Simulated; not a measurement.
**What do other settings change for random alloy of the diamond Si-Ge line, x = 0.125 (64 atoms)?**

The cell holds 64 atoms: 56 Si and 8 Ge. Its edges and angles: a = 11.011 Å, b = 11.011 Å, c = 11.011 Å, α = 90.0°, β = 90.0°, γ = 90.0°. It derives from Si (diamond Si-Ge) and Ge, repeated 2×2×2. Diamond Si-Ge: 64 atoms, 8 of 64 Si sites given to Ge at random, cell and internal coordinates interpolated linearly between the end members (Vegard's rule); not relaxed, displaced by a Gaussian of 0.02 Å. Lattice constants are starting values near those of PBE.

Geometry: as built.

Reference run: Kohn-Sham DFT, PBE, PAW (set soft_2), plane waves, cutoff 420 eV, Γ point, fixed occupations.

| Quantity | Value |
| --- | --- |
| r.m.s. force component | 0.3669 eV/Å |
| pressure | 0.5737 GPa |
| gap (highest filled to lowest empty level) | 0.6335 eV |
| SCF cycles | 8 |
| time | 19 s on 4 threads of Intel Xeon Platinum 8488C (Sapphire Rapids), shared host |

**Question.** The same geometry is run again with each of these changes. How far do the results move, and how long does each run take?
- functional HSE06
- functional r2SCAN (500 eV)
- functional LDA
- functional HSE06, support functions
- functional PBE0
- functional PBEsol
- functional B3LYP
- basis.precision = "f64", scf.algorithm = "density_mixing" and scf.eigensolver.kind = "davidson"

Differences are against the plane-wave reference (Kohn-Sham DFT, PBE, PAW (set soft_2), plane waves), whose r.m.s. force component is 0.367 eV/Å. Energies are set beside the reference only for runs with its functional, potentials and electron count. Times are for 4 threads of Intel Xeon Platinum 8488C (Sapphire Rapids), shared host. The reference's time includes grids, which some other runs skip.

```tsv
run	Δ force, r.m.s. (meV/Å)	share of r.m.s. force (%)	Δ energy (meV/atom)	Δ pressure (GPa)	Δ gap (eV)	cycles	time	host memory (GiB)
reference	-	-	-	-	-	8	19 s	1.4
functional HSE06	22.7	6.19	-	-1.73	0.616	20	2.3 min	3.2
functional r2SCAN (500 eV)	25.4	6.93	-	-1.60	0.193	8	26 s	3.1
functional LDA	40.6	11.1	-	-3.62	-0.119	8	8.1 s	1.2
functional HSE06, support functions	22.6	6.16	-	-1.73	0.616	11	12 min	9.2
functional PBE0	24.6	6.71	-	-1.92	1.30	22	2.4 min	3.2
functional PBEsol	25.2	6.86	-	-1.97	-0.117	8	9.1 s	1.3
functional B3LYP	24.2	6.59	-	0.614	1.25	21	2.1 min	3.2
basis.precision = "f64", scf.algorithm = "density_mixing" and scf.eigensolver.kind = "davidson"	0.003	8.0e-4	0	0	0	8	13 s	1.4
```

Among the changes of functional, dispersion, potentials or spin set against this reference that can be judged, functional LDA moves the forces most, by 41 meV/Å r.m.s. (11 %). Left aside, for changing more than the model or being in doubt: functional HSE06, support functions (23 meV/Å). The setting basis.precision = "f64", scf.algorithm = "density_mixing" and scf.eigensolver.kind = "davidson" changes forces by 0.003 meV/Å r.m.s. The gap changes by +0.62 eV with HSE06. 

[Logs are printed without paths, hosts, clocks, repeated set-up lines and the standing remarks that a program may print on its own settings, such as how far it seeks lower states.]

[Hosts, paths, dates, database ids (printed as entryN), source tags and the programs' standing remarks are cut or masked in the printed files.]
